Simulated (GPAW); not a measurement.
1T-MnCl2 monolayer: simulated STM images. The cell holds 3 atoms: 2 Cl and 1 Mn. Cell: a = 3.713 Å, b = 3.713 Å, c = 16.776 Å, α = 90.0°, β = 90.0°, γ = 120.0°. Vacuum lies along c. The calculation used GPAW, PAW setups; slab in vacuum (and 1 further level or step) in GPAW 26.7.0, with mode pw, cutoff 400 eV, PBE, k mesh (9, 9), fermi-dirac smearing, smearing width 0.05 eV, nbands 160, dipole on, probe 4.8 Å, height 4 Å, vac 7 Å, STM (-0.5, 0.5) V, collinear spin, starting moments 0 4 0 μB in one of its runs. The work function, both faces (Fermi level placed in the gap by the smearing) is 5.40 eV, the ionisation energy from the upper face (highest filled level on the mesh) is 6.31 eV and the electron affinity from the upper face (lowest empty Kohn-Sham level on the mesh) is 4.50 eV. The dipole along the normal is -1.8e-4 e Å. It took 2 runs, 36 min in all on 1 thread of Arm Neoverse N1, shared host (the runs of this entry). With plane waves and PBE the ionisation energy from the upper face is 6.31 eV and the Kohn-Sham electron affinity 4.50 eV. The levels nearest the Fermi level on the mesh lie 1.81 eV apart, so the slab is gapped there: the smearing puts the Fermi level inside the gap, and from either face the ionisation energy is the work function plus 0.90 eV. Both are Kohn-Sham levels on the mesh, and semilocal gaps are too small, so the affinity tends to come out too large and the ionisation energy too small. One magnetic start was tried; another order may lie lower. The layer's cell and atoms come from the relaxation; spin-orbit coupling and temperature are left out.

[Hosts, paths, dates, database ids (printed as entryN), source tags and the programs' standing remarks are cut or masked in the printed files.]
